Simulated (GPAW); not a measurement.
## 1 ML V on Ta(001), 2 substrate layers: cost and accuracy of all numerical settings together

Wanted: the cheapest choice of all numerical settings together that holds the magnetic results of 1 ML V on Ta(001), 2 substrate layers.

Calculated with GPAW 26.7.0; LDA; plane waves with GPAW's PAW setups, scalar-relativistic.

### 1. The starting structure

The cell holds 3 atoms: 2 Ta and 1 V. Cell: a = 3.303 Å, b = 3.303 Å, c = 17.141 Å, α = 90.0°, β = 90.0°, γ = 90.0°. pseudomorphic film on the substrate's lattice, hard-sphere layer spacings, unrelaxed, 14 A of vacuum. Vacuum lies along c.

### 2. Rung 1 (280 eV, mesh 4×4×1), start ferro +

Several settings change at once from rung to rung, from a quick look to a careful run; the headings and inputs name them.

order1.py

```python
import json
import numpy as np
from ase import Atoms
from ase.parallel import paropen, parprint
from gpaw import GPAW

atoms = Atoms(['Ta', 'Ta', 'V'],
    cell=[[3.30256, 0.0, 0.0],
         [0.0, 3.30256, 0.0],
         [0.0, 0.0, 17.141155]],
    scaled_positions=[[0.0, 0.0, 0.408374],
         [0.5, 0.5, 0.504708],
         [0.0, 0.0, 0.591626]],
    pbc=True,
    magmoms=[0.0, 0.0, 1.5])
atoms.calc = GPAW(mode={'name': 'pw', 'ecut': 280},
    xc='LDA',
    kpts={'size': (4, 4, 1), 'gamma': True},
    occupations={'name': 'methfessel-paxton', 'width': 0.2},
    convergence={'density': 1e-05, 'energy': 1e-05},
    maxiter=200,
    symmetry={'tolerance': 1e-4},
    txt='order1.txt')
e = atoms.get_potential_energy(force_consistent=True)
res = {'free_energy': e, 'energy_sigma0': atoms.get_potential_energy(), 'fermi_energy': atoms.calc.get_fermi_level()}
res['moments'] = atoms.get_magnetic_moments().tolist()
res['total'] = atoms.get_magnetic_moment()
parprint('site moments (muB):', np.round(res['moments'], 3))
parprint(f"total moment: {res['total']:.3f} muB")
parprint(f'free energy: {e:.6f} eV')
atoms.calc.write('order1.gpw')
with paropen('results.json', 'w') as f:
    json.dump(res, f)
```

Started as:

```
$ OMP_NUM_THREADS=1 mpirun -n 2 gpaw python order1.py > order1.log
```

Numbers of over 12 decimals in the logs are rounded to 6 here.

Log:

```text
site moments (muB): [-0.074 -0.1    0.768]
total moment: 0.683 muB
free energy: -26.507351 eV

--- order1.txt ---
Input parameters:
  mode=PW(ecut=280),
  convergence={'density': 1e-05, 'energy': 1e-05},
  kpts=MonkhorstPack(size=(4, 4, 1), gamma=True),
  maxiter=200,
  occupations=Occupations(name='methfessel-paxton', width=0.2),
  symmetry=Symmetry(tolerance=0.0001),
  xc=XC(name='LDA')

Diagonalizing LCAO Hamiltonian
Converting LCAO to pw mode
   .-------.
  /|       |
 * |       |
 | |       |
 | |       |
 | |       |
 | |       |
 | |       |
 | |       |
 | |       |
 | |       |
 V |  Ta   |
 | |       |
 | |       |
 Ta|       |
 | |       |
 | |       |
 | |       |
 | |       |
 | |       |
 | |       |
 | .-------.
 |/       /
 *-------*

Atoms  # Å, Bohr magnetons
|   | symbol |        x |        y |         z |    initial magnetic moments |
|---|--------|----------|----------|-----------|-----------------------------|
| 0 |     Ta | 0.000000 | 0.000000 |  7.000002 | ( 0.0000,  0.0000,  0.0000) |
| 1 |     Ta | 1.651280 | 1.651280 |  8.651278 | ( 0.0000,  0.0000,  0.0000) |
| 2 |      V | 0.000000 | 0.000000 | 10.141153 | ( 0.0000,  0.0000,  1.5000) |

Unit cell  # Å
| periodic |        x |        y |         z |   lengths |    angles |
|----------|----------|----------|-----------|-----------|-----------|
|      yes | 3.302560 | 0.000000 |  0.000000 |  3.302560 | 90.000000 |
|      yes | 0.000000 | 3.302560 |  0.000000 |  3.302560 | 90.000000 |
|      yes | 0.000000 | 0.000000 | 17.141155 | 17.141155 | 90.000000 |

Number of symmetries: 8

BZ-sampling:
  Number of BZ points: 16
  Number of IBZ points: 6

  Monkhorst-Pack size: [4, 4, 1]
  Monkhorst-Pack shift: [0.125, 0.125, 0.0]

Plane wave coefficients: 2019
Cutoff: 280.0 eV

Spin-components: 2 (collinear spins)
Bands:           29
Projectors:      18
Spin-degeneracy: 1
Datatype:        complex128

Parallelization:
  kpt:    2
  domain: 1
  band:   1

Density:
  Valence electrons: 39.0
  Components: 2
  Grid points: [14 14 70]
  Charge: 0.0  # |e|

Potential:
  Grid points: [14 14 70]

[... setups left out ...]
Reference energy: -873612.240998  # eV

eigensolver:
  PPCG
  Converge bands: occupied
  niter=2

density mixing:
  MSR1-Mixer
  Pratt-step length: 0.05
  Maximum mixing coefficient: 0.75
  Old densities: 10
  SVD Regularization: 0.005
  Good broyden scale: 1.0
  Trust region scale: 1.0
  Backstep threshold: 4.0
  History deletion threshold: 6.0
  Fourier metric: weight=20.0, sigma=0.015

occupation numbers:
  Methfessel-Paxton:
    width: 0.2000  # eV
    order: 0

poisson solver:
  ecut: 2240.0  # eV

xc functional:
  name: None

convergence criteria:
- Maximum integral of absolute [dens]ity change: 1e-05 electrons / valence electron
- Maximum [total energy] change in last 3 cyles: 1e-05 eV / valence electron
- Maximum integral of absolute [eigenst]ate change: 4e-08 eV^2 / valence electron
maximum number of iterations: 200

SCF iterations
|iter     |      energy | eigst |  dens |  magmom |
|---------|-------------|-------|-------|---------|
|iter:   1|       0s |  -29.712495 | +0.09 |       |  +1.5030|
|iter:   2|       0s |  -28.195979 | -0.94 | -0.91 |  +1.4742|
|iter:   3|       1s |  -27.635136 | -1.46 | -0.96 |  +1.4386|
|iter:   4|       1s |  -26.938301 | -1.13 | -1.06 |  +1.3797|
|iter:   5|       2s |  -26.856245 | -1.80 | -1.20 |  +1.3375|
|iter:   6|       2s |  -26.564436 | -1.59 | -1.21 |  +1.2632|
|iter:   7|       3s |  -26.459526 | -2.15 | -1.36 |  +1.1597|
|iter:   8|       3s |  -26.450311 | -2.41 | -1.61 |  +1.0404|
|iter:   9|       3s |  -26.457184 | -3.57 | -1.98 |  +0.9733|
|iter:  10|       4s |  -26.457056 | -3.55 | -2.12 |  +0.8881|
|iter:  11|       4s |  -26.457507 | -3.93 | -2.28 |  +0.8400|
|iter:  12|       5s |  -26.457656 | -4.35 | -2.76 |  +0.7982|
|iter:  13|       5s |  -26.457966 | -4.18 | -2.71 |  +0.7423|
|iter:  14|       6s |  -26.458364 | -4.32 | -2.82 |  +0.7038|
|iter:  15|       6s |  -26.458402 | -4.74 | -2.82 |  +0.6850|
|iter:  16|       7s |  -26.458373c| -5.25 | -3.22 |  +0.6785|
|iter:  17|       7s |  -26.458413c| -5.79 | -3.40 |  +0.6792|
|iter:  18|       8s |  -26.458396c| -6.40 | -3.76 |  +0.6798|
|iter:  19|       8s |  -26.458390c| -7.07 | -4.03 |  +0.6823|
|iter:  20|       9s |  -26.458391c| -8.05c| -4.45 |  +0.6826|
|iter:  21|       9s |  -26.458389c| -7.98c| -4.69 |  +0.6831|
|iter:  22|       9s |  -26.458391c| -8.24c| -4.87 |  +0.6831|
|iter:  23|       9s |  -26.458390c| -8.58c| -5.14c|  +0.6832|

Converged in 23 steps
Energy contributions relative to reference atoms: (reference = -873612.240998)

Energy contributions:
  Kinetic:         -19.661595
  Coulomb:          14.046329
  Zero:             -0.290007
  External:          0.000000
  Xc:              -20.504156
  Entropy:          -0.097922
  Spinorbit:         0.000000
  ----------------------------
  Free energy:     -26.507351
  Extrapolated:    -26.458390

dipole moment: (-19.854050, -19.854050, 0.037189)  # |e|*Ang

Total magnetic moment: (0.000000, 0.000000, 0.683202)

Local magnetic moments
|        x |        y |         z |
|----------|----------|-----------|
| 0.000000 | 0.000000 | -0.073641 |  # Ta   0
| 0.000000 | 0.000000 | -0.100425 |  # Ta   1
| 0.000000 | 0.000000 |  0.768020 |  # V    2

Fermi level: 0.257
Eigenvalues  # (at kpt = [0.000, 0.000, 0.000])
| band index |      eig [eV] | occ [0-1] |      eig [eV] | occ [0-1] |
|------------|---------------|-----------|---------------|-----------|
|          0 |       -67.854 |     1.000 |       -67.886 |     1.000 |
|        ... |               |           |               |           |
|         11 |       -33.504 |     1.000 |       -33.559 |     1.000 |
|         12 |        -6.341 |     1.000 |        -6.335 |     1.000 |
|         13 |        -3.507 |     1.000 |        -3.458 |     1.000 |
|         14 |        -2.911 |     1.000 |        -2.886 |     1.000 |
|         15 |        -2.506 |     1.000 |        -2.344 |     1.000 |
|         16 |        -0.814 |     1.000 |        -0.541 |     1.000 |
|         17 |         0.059 |     0.919 |         0.084 |     0.890 |
|         18 |         0.251 |     0.518 |         0.617 |     0.005 |
|         19 |         0.321 |     0.325 |         0.707 |     0.001 |
|         20 |         0.321 |     0.325 |         0.707 |     0.001 |
|         21 |         0.495 |     0.047 |         0.883 |     0.000 |
|         22 |         0.940 |     0.000 |         1.090 |     0.000 |
|         23 |         0.940 |     0.000 |         1.090 |     0.000 |
|         24 |         1.965 |     0.000 |         2.135 |     0.000 |
|         25 |         2.166 |     0.000 |         2.313 |     0.000 |
|        ... |               |           |               |           |
|         28 |         3.516 |     0.000 |         3.582 |     0.000 |

No gap
No difference between direct/indirect transitions
```

The job ended after 13 s (2 MPI ranks of Arm Neoverse V2, shared host; peak memory 0.38 GiB).

Spin moment in the augmentation sphere by atom:

```
atom  spin moment in the augmentation sphere (μB)
 Ta1                                       -0.074
 Ta2                                       -0.100
  V3                                        0.768
```

Read from the output:

```
magnetization : 0.6832 μB
final state   : ferromagnetic
```

After 23 cycles the largest moment stands at 0.768 μB.

### 3. Rung 1 (280 eV, mesh 2×4×1), start antiferro q=(1/2,1/2,0) +-

The second start gives the energy difference between the two end states, the quantity that is followed up the ladder. Its q is in fractions of the reciprocal vectors of the first run's cell.

order2.py

```python
import json
import numpy as np
from ase import Atoms
from ase.parallel import paropen, parprint
from gpaw import GPAW

atoms = Atoms(['Ta', 'Ta', 'Ta', 'Ta', 'V', 'V'],
    cell=[[6.60512, 0.0, 0.0],
         [3.30256, 3.30256, 0.0],
         [0.0, 0.0, 17.141155]],
    scaled_positions=[[0.0, 0.0, 0.408374],
         [0.5, 0.0, 0.408374],
         [0.0, 0.5, 0.504708],
         [0.5, 0.5, 0.504708],
         [0.0, 0.0, 0.591626],
         [0.5, 0.0, 0.591626]],
    pbc=True,
    magmoms=[0.0, 0.0, 0.0, 0.0, 1.5, -1.5])
atoms.calc = GPAW(mode={'name': 'pw', 'ecut': 280},
    xc='LDA',
    kpts={'size': (2, 4, 1), 'gamma': True},
    occupations={'name': 'methfessel-paxton', 'width': 0.2},
    convergence={'density': 1e-05, 'energy': 1e-05},
    maxiter=200,
    symmetry={'tolerance': 1e-4},
    txt='order2.txt')
e = atoms.get_potential_energy(force_consistent=True)
res = {'free_energy': e, 'energy_sigma0': atoms.get_potential_energy(), 'fermi_energy': atoms.calc.get_fermi_level()}
res['moments'] = atoms.get_magnetic_moments().tolist()
res['total'] = atoms.get_magnetic_moment()
parprint('site moments (muB):', np.round(res['moments'], 3))
parprint(f"total moment: {res['total']:.3f} muB")
parprint(f'free energy: {e:.6f} eV')
atoms.calc.write('order2.gpw')
with paropen('results.json', 'w') as f:
    json.dump(res, f)
```

Started as:

```
$ OMP_NUM_THREADS=1 mpirun -n 2 gpaw python order2.py > order2.log
```

Log:

```text
UserWarning: Initial realspace grid (27,20,70) inconsistent with symmetries.
UserWarning: Initial realspace grid (27,20,70) inconsistent with symmetries.
UserWarning: Using symmetrized grid: (27,27,70).

UserWarning: Using symmetrized grid: (27,27,70).

site moments (muB): [-0.223  0.223  0.     0.     1.04  -1.04 ]
total moment: 0.000 muB
free energy: -53.028444 eV

--- order2.txt ---
Input parameters:
  mode=PW(ecut=280),
  convergence={'density': 1e-05, 'energy': 1e-05},
  kpts=MonkhorstPack(size=(2, 4, 1), gamma=True),
  maxiter=200,
  occupations=Occupations(name='methfessel-paxton', width=0.2),
  symmetry=Symmetry(tolerance=0.0001),
  xc=XC(name='LDA')

Diagonalizing LCAO Hamiltonian
Converting LCAO to pw mode

       V       V
            Ta      Ta

       Ta      Ta

Atoms  # Å, Bohr magnetons
|   | symbol |        x |        y |         z |    initial magnetic moments |
|---|--------|----------|----------|-----------|-----------------------------|
| 0 |     Ta | 0.000000 | 0.000000 |  7.000002 | ( 0.0000,  0.0000,  0.0000) |
| 1 |     Ta | 3.302560 | 0.000000 |  7.000002 | ( 0.0000,  0.0000,  0.0000) |
| 2 |     Ta | 1.651280 | 1.651280 |  8.651278 | ( 0.0000,  0.0000,  0.0000) |
| 3 |     Ta | 4.953840 | 1.651280 |  8.651278 | ( 0.0000,  0.0000,  0.0000) |
| 4 |      V | 0.000000 | 0.000000 | 10.141153 | ( 0.0000,  0.0000,  1.5000) |
| 5 |      V | 3.302560 | 0.000000 | 10.141153 | ( 0.0000,  0.0000, -1.5000) |

Number of symmetries: 4

BZ-sampling:
  Number of BZ points: 8
  Number of IBZ points: 5

  Monkhorst-Pack size: [2, 4, 1]
  Monkhorst-Pack shift: [0.25, 0.125, 0.0]

[...]
Converged in 26 steps
Energy contributions relative to reference atoms: (reference = -1747224.481996)

Energy contributions:
  Kinetic:         -37.895464
  Coulomb:          26.922840
  Zero:             -0.583221
  External:          0.000000
  Xc:              -41.291089
  Entropy:          -0.181510
  Spinorbit:         0.000000
  ----------------------------
  Free energy:     -53.028444
  Extrapolated:    -52.937689

dipole moment: (-103.227108, -39.703527, 0.073696)  # |e|*Ang

Total magnetic moment: (0.000000, 0.000000, 0.000008)

Local magnetic moments
|        x |        y |         z |
|----------|----------|-----------|
| 0.000000 | 0.000000 | -0.223391 |  # Ta   0
| 0.000000 | 0.000000 |  0.223389 |  # Ta   1
| 0.000000 | 0.000000 |  0.000002 |  # Ta   2
| 0.000000 | 0.000000 |  0.000002 |  # Ta   3
| 0.000000 | 0.000000 |  1.039711 |  # V    4
| 0.000000 | 0.000000 | -1.039705 |  # V    5

Fermi level: 0.240
Eigenvalues  # (at kpt = [0.000, 0.000, 0.000])
| band index |      eig [eV] | occ [0-1] |      eig [eV] | occ [0-1] |
|------------|---------------|-----------|---------------|-----------|
|          0 |       -67.929 |     1.000 |       -67.929 |     1.000 |
|        ... |               |           |               |           |
|         29 |        -2.480 |     1.000 |        -2.480 |     1.000 |
|         30 |        -1.508 |     1.000 |        -1.508 |     1.000 |
|         31 |        -1.508 |     1.000 |        -1.508 |     1.000 |
|         32 |        -0.865 |     1.000 |        -0.865 |     1.000 |
[...]
|         42 |         0.895 |     0.000 |         0.895 |     0.000 |
|         43 |         1.471 |     0.000 |         1.471 |     0.000 |
|         44 |         1.472 |     0.000 |         1.472 |     0.000 |
|        ... |               |           |               |           |
|         50 |         2.744 |     0.000 |         2.744 |     0.000 |

No gap
No difference between direct/indirect transitions
```

Run time: 69 s. Hardware: 2 MPI ranks; peak memory 0.58 GiB.

Spin moment in the augmentation sphere by atom:

```csv
atom,spin moment in the augmentation sphere (μB)
Ta1,-0.22
Ta2,0.22
Ta3,0.00
Ta4,0.00
V5,1.04
V6,-1.04
```

Read from the output:

```yaml
magnetization: 0 μB
final_state: antiferromagnetic
```

This start lies -6.9 meV a seeded atom from the first; its largest moment is 1.04 μB.

### 4. Rung 2 (380 eV, mesh 6×6×1), start ferro +

order1.py is the script of step 2 with these lines changed:

```diff
@@ -15,6 +15,6 @@
     magmoms=[0.0, 0.0, 1.5])
-atoms.calc = GPAW(mode={'name': 'pw', 'ecut': 280},
+atoms.calc = GPAW(mode={'name': 'pw', 'ecut': 380},
     xc='LDA',
-    kpts={'size': (4, 4, 1), 'gamma': True},
-    occupations={'name': 'methfessel-paxton', 'width': 0.2},
+    kpts={'size': (6, 6, 1), 'gamma': True},
+    occupations={'name': 'methfessel-paxton', 'width': 0.15},
     convergence={'density': 1e-05, 'energy': 1e-05},
```

Started as:

```
$ OMP_NUM_THREADS=1 mpirun -n 2 gpaw python order1.py > order1.log
```

Log:

```text
site moments (muB): [-0.094 -0.054  0.527]
total moment: 0.396 muB
free energy: -26.737575 eV

--- order1.txt ---
Input parameters:
  mode=PW(ecut=380),
  convergence={'density': 1e-05, 'energy': 1e-05},
  kpts=MonkhorstPack(size=(6, 6, 1), gamma=True),
  maxiter=200,
  occupations=Occupations(name='methfessel-paxton', width=0.15),
  symmetry=Symmetry(tolerance=0.0001),
  xc=XC(name='LDA')

[...]
|         13 |        -3.500 |     1.000 |        -3.492 |     1.000 |
[...]
|         23 |         0.911 |     0.000 |         0.989 |     0.000 |
|         24 |         1.950 |     0.000 |         2.048 |     0.000 |
|         25 |         2.130 |     0.000 |         2.213 |     0.000 |
|        ... |               |           |               |           |
|         28 |         3.487 |     0.000 |         3.543 |     0.000 |

No gap
No difference between direct/indirect transitions

[key lines of the parts left out:]
Free energy:     -26.737575
Converged in 24 steps
dipole moment: (-19.864176, -19.864176, 0.037005)  # |e|*Ang
Fermi level: 0.285
```

Run time: 25 s. Hardware: 2 MPI ranks; peak memory 0.42 GiB; 50 s of CPU time.

Read from the output:

```yaml
magnetization: 0.3961 μB
final_state: ferromagnetic
largest_moment: 0.5271 μB
```

The largest moment moves by -0.24 μB from rung 1, at 2.0 times its CPU time.

### 5. Rung 2 (380 eV, mesh 3×6×1), start antiferro q=(1/2,1/2,0) +-

order2.py is the script of step 3 with these lines changed:

```diff
@@ -18,6 +18,6 @@
     magmoms=[0.0, 0.0, 0.0, 0.0, 1.5, -1.5])
-atoms.calc = GPAW(mode={'name': 'pw', 'ecut': 280},
+atoms.calc = GPAW(mode={'name': 'pw', 'ecut': 380},
     xc='LDA',
-    kpts={'size': (2, 4, 1), 'gamma': True},
-    occupations={'name': 'methfessel-paxton', 'width': 0.2},
+    kpts={'size': (3, 6, 1), 'gamma': True},
+    occupations={'name': 'methfessel-paxton', 'width': 0.15},
     convergence={'density': 1e-05, 'energy': 1e-05},
```

Started as:

```
$ OMP_NUM_THREADS=1 mpirun -n 2 gpaw python order2.py > order2.log
```

Log:

```text
UserWarning: Initial realspace grid (30,21,80) inconsistent with symmetries.
UserWarning: Initial realspace grid (30,21,80) inconsistent with symmetries.
UserWarning: Using symmetrized grid: (30,30,80).

UserWarning: Using symmetrized grid: (30,30,80).

site moments (muB): [-0.194  0.194 -0.    -0.     0.943 -0.942]
total moment: 0.001 muB
free energy: -53.483314 eV

--- order2.txt ---
Input parameters:
[...]
|         32 |        -0.892 |     1.000 |        -0.892 |     1.000 |
[...]
|         42 |         0.857 |     0.000 |         0.857 |     0.000 |
|         43 |         1.398 |     0.000 |         1.399 |     0.000 |
|         44 |         1.429 |     0.000 |         1.429 |     0.000 |
|        ... |               |           |               |           |
|         50 |         2.724 |     0.000 |         2.724 |     0.000 |

No gap
No difference between direct/indirect transitions

[key lines of the parts left out:]
Free energy:     -53.483314
Converged in 28 steps
dipole moment: (-103.260338, -39.720034, 0.073315)  # |e|*Ang
Fermi level: 0.275
```

It took 2.5 min on 2 MPI ranks; peak memory 0.76 GiB.

Read from the output:

| Quantity | Value |
| --- | --- |
| magnetization | 0 μB |
| final state | antiferromagnetic |
| largest moment | 0.9427 μB |

This start lies -4.1 meV a seeded atom from the first, a change of +2.8 meV since rung 1; its largest moment is 0.943 μB.

### 6. Rung 3 (500 eV, mesh 8×8×1), start ferro +

order1.py is the script of step 4 with these lines changed:

```diff
@@ -15,6 +15,6 @@
     magmoms=[0.0, 0.0, 1.5])
-atoms.calc = GPAW(mode={'name': 'pw', 'ecut': 380},
+atoms.calc = GPAW(mode={'name': 'pw', 'ecut': 500},
     xc='LDA',
-    kpts={'size': (6, 6, 1), 'gamma': True},
-    occupations={'name': 'methfessel-paxton', 'width': 0.15},
+    kpts={'size': (8, 8, 1), 'gamma': True},
+    occupations={'name': 'methfessel-paxton', 'width': 0.1},
     convergence={'density': 1e-05, 'energy': 1e-05},
```

Started as:

```
$ OMP_NUM_THREADS=1 mpirun -n 2 gpaw python order1.py > order1.log
```

Log:

```text
site moments (muB): [-0.096 -0.083  0.873]
total moment: 0.784 muB
free energy: -26.768001 eV

--- order1.txt ---
Input parameters:
  mode=PW(ecut=500),
  convergence={'density': 1e-05, 'energy': 1e-05},
  kpts=MonkhorstPack(size=(8, 8, 1), gamma=True),
  maxiter=200,
  occupations=Occupations(name='methfessel-paxton', width=0.1),
  symmetry=Symmetry(tolerance=0.0001),
  xc=XC(name='LDA')

[...]
|         15 |        -2.503 |     1.000 |        -2.325 |     1.000 |
[...]
|         24 |         1.936 |     0.000 |         2.131 |     0.000 |
|         25 |         2.124 |     0.000 |         2.302 |     0.000 |
|         26 |         3.438 |     0.000 |         3.565 |     0.000 |
|        ... |               |           |               |           |
|         28 |         3.488 |     0.000 |         3.590 |     0.000 |

No gap
No difference between direct/indirect transitions

[key lines of the parts left out:]
Free energy:     -26.768001
Converged in 23 steps
dipole moment: (-19.860727, -19.860727, 0.039857)  # |e|*Ang
Fermi level: 0.288
```

Run time: 65 s. Hardware: 2 MPI ranks; peak memory 0.53 GiB.

This step gave:

```
magnetization  : 0.7836 μB
final state    : ferromagnetic
largest moment : 0.8729 μB
```

The largest moment moves by +0.35 μB from rung 2, at 2.6 times its CPU time.

(Continued in part 2 of 2.)

[Logs and program files are shortened in this print: banners, set-up blocks, solver, clock and traceback lines can be left out without a mark of their own.]

[Logs are printed without paths, hosts, clocks, repeated set-up lines and the standing remarks that a program may print on its own settings, such as how far it seeks lower states.]

[Hosts, paths, dates, database ids (printed as entryN), source tags and the programs' standing remarks are cut or masked in the printed files.]

[Where a cell is said to come from a database of computed structures, the database is the Materials Project.]
